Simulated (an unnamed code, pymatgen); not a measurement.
## An unknown phase: cell and symmetry from its lines

The list is the powder pattern of one crystalline phase, taken with Cu Kα (mean) X-rays, λ = 1.54184 Å. It contains Mn and K.

The pattern is calculated, not measured: kinematic powder X-ray diffraction, neutral independent atoms without anomalous dispersion, Lorentz-polarisation factor of an unpolarised beam without monochromator (pymatgen; isotropic B of 0.58 Å² (Mn) and 0.51 Å² (K)). Listed are lines of intensity 0.1 or more between 10° and 80°, the first 20.

2θ in degrees (relative intensity): 10.142 (32), 20.366 (1.9), 27.601 (100), 30.756 (10), 32.572 (38), 34.199 (6.6), 34.544 (26), 38.720 (1.0), 41.413 (7.2), 43.120 (0.8), 45.406 (12), 46.730 (12), 47.947 (2.3), 51.469 (0.3), 52.778 (2.0), 53.652 (12), 55.135 (22), 56.989 (5.4), 59.394 (8.6), 63.344 (8.2)

Q: What are the crystal system, the lattice parameters and the possible space groups?

The lines index on tetragonal axes, where 1/d² = (h² + k²)/a² + l²/c². Least squares over the listed lines gives 1/a² = 0.066159 and 1/c² = 0.003287 Å⁻².

```
2θ (°)  1/d² obs     hkl  1/d² calc
10.142   0.01315     002    0.01315
20.366   0.05259     004    0.05259
27.601   0.09574     103    0.09574
30.756   0.11833     006    0.11833
32.572   0.13232     110    0.13232
34.199   0.14547     112    0.14547
34.544   0.14833     105    0.14833
38.720   0.18491     114    0.18491
41.413   0.21036     008    0.21036
43.120   0.22722     107    0.22721
45.406   0.25064     116    0.25064
46.730   0.26464     200    0.26464
47.947   0.27778     202    0.27778
51.469   0.31722     204    0.31723
52.778   0.33239     109    0.33239
53.652   0.34267     118    0.34268
55.135   0.36038     213    0.36038
56.989   0.38296     206    0.38296
59.394   0.41297     215    0.41297
63.344   0.46387  1 0 11    0.46387
```

Cell: a = 3.8878 Å, c = 17.4426 Å; volume 263.6 Å³.

All indices obey h+k+l=2n, so the lattice is body-centred (I). The space group sets no further condition on zones or rows. Absences alone leave I4, I-4, I4/m, I422, I4mm, I-4m2, I-42m and I4/mmm; intensities must choose among them.

The lines alone don't give the cell's content. In the model, 2 formula units of K2Mn fill the cell, 43.9 Å³ a site, density 1.68 g/cm³.

Structure used (K2Mn, I4/mmm (no. 139)):

| site | atom | x | y | z |
| --- | --- | --- | --- | --- |
| 2a | Mn | 0 | 0 | 0 |
| 4e | K | 0 | 0 | 0.3629 |

The structure is made up (other elements in a known structure type) and was relaxed with DFT (PBEsol) in that symmetry; it need not be stable.

Wall times of the underlying runs (K2Mn), all on 4 threads of Arm Neoverse V1, shared host:

| program | run | level | atoms | k-mesh | cutoff | wall time |
| --- | --- | --- | --- | --- | --- | --- |
| pymatgen | X-ray powder pattern | – | – | – | – | 1.9 s |
| unnamed code | cell relaxation | PBEsol, spin-polarised | 3 | 8×8×8 | 420 eV | 2.2 min |

[Logs are printed without paths, hosts, clocks, repeated set-up lines and the standing remarks that a program may print on its own settings, such as how far it seeks lower states.]

[A formula made up here can match a known compound.]
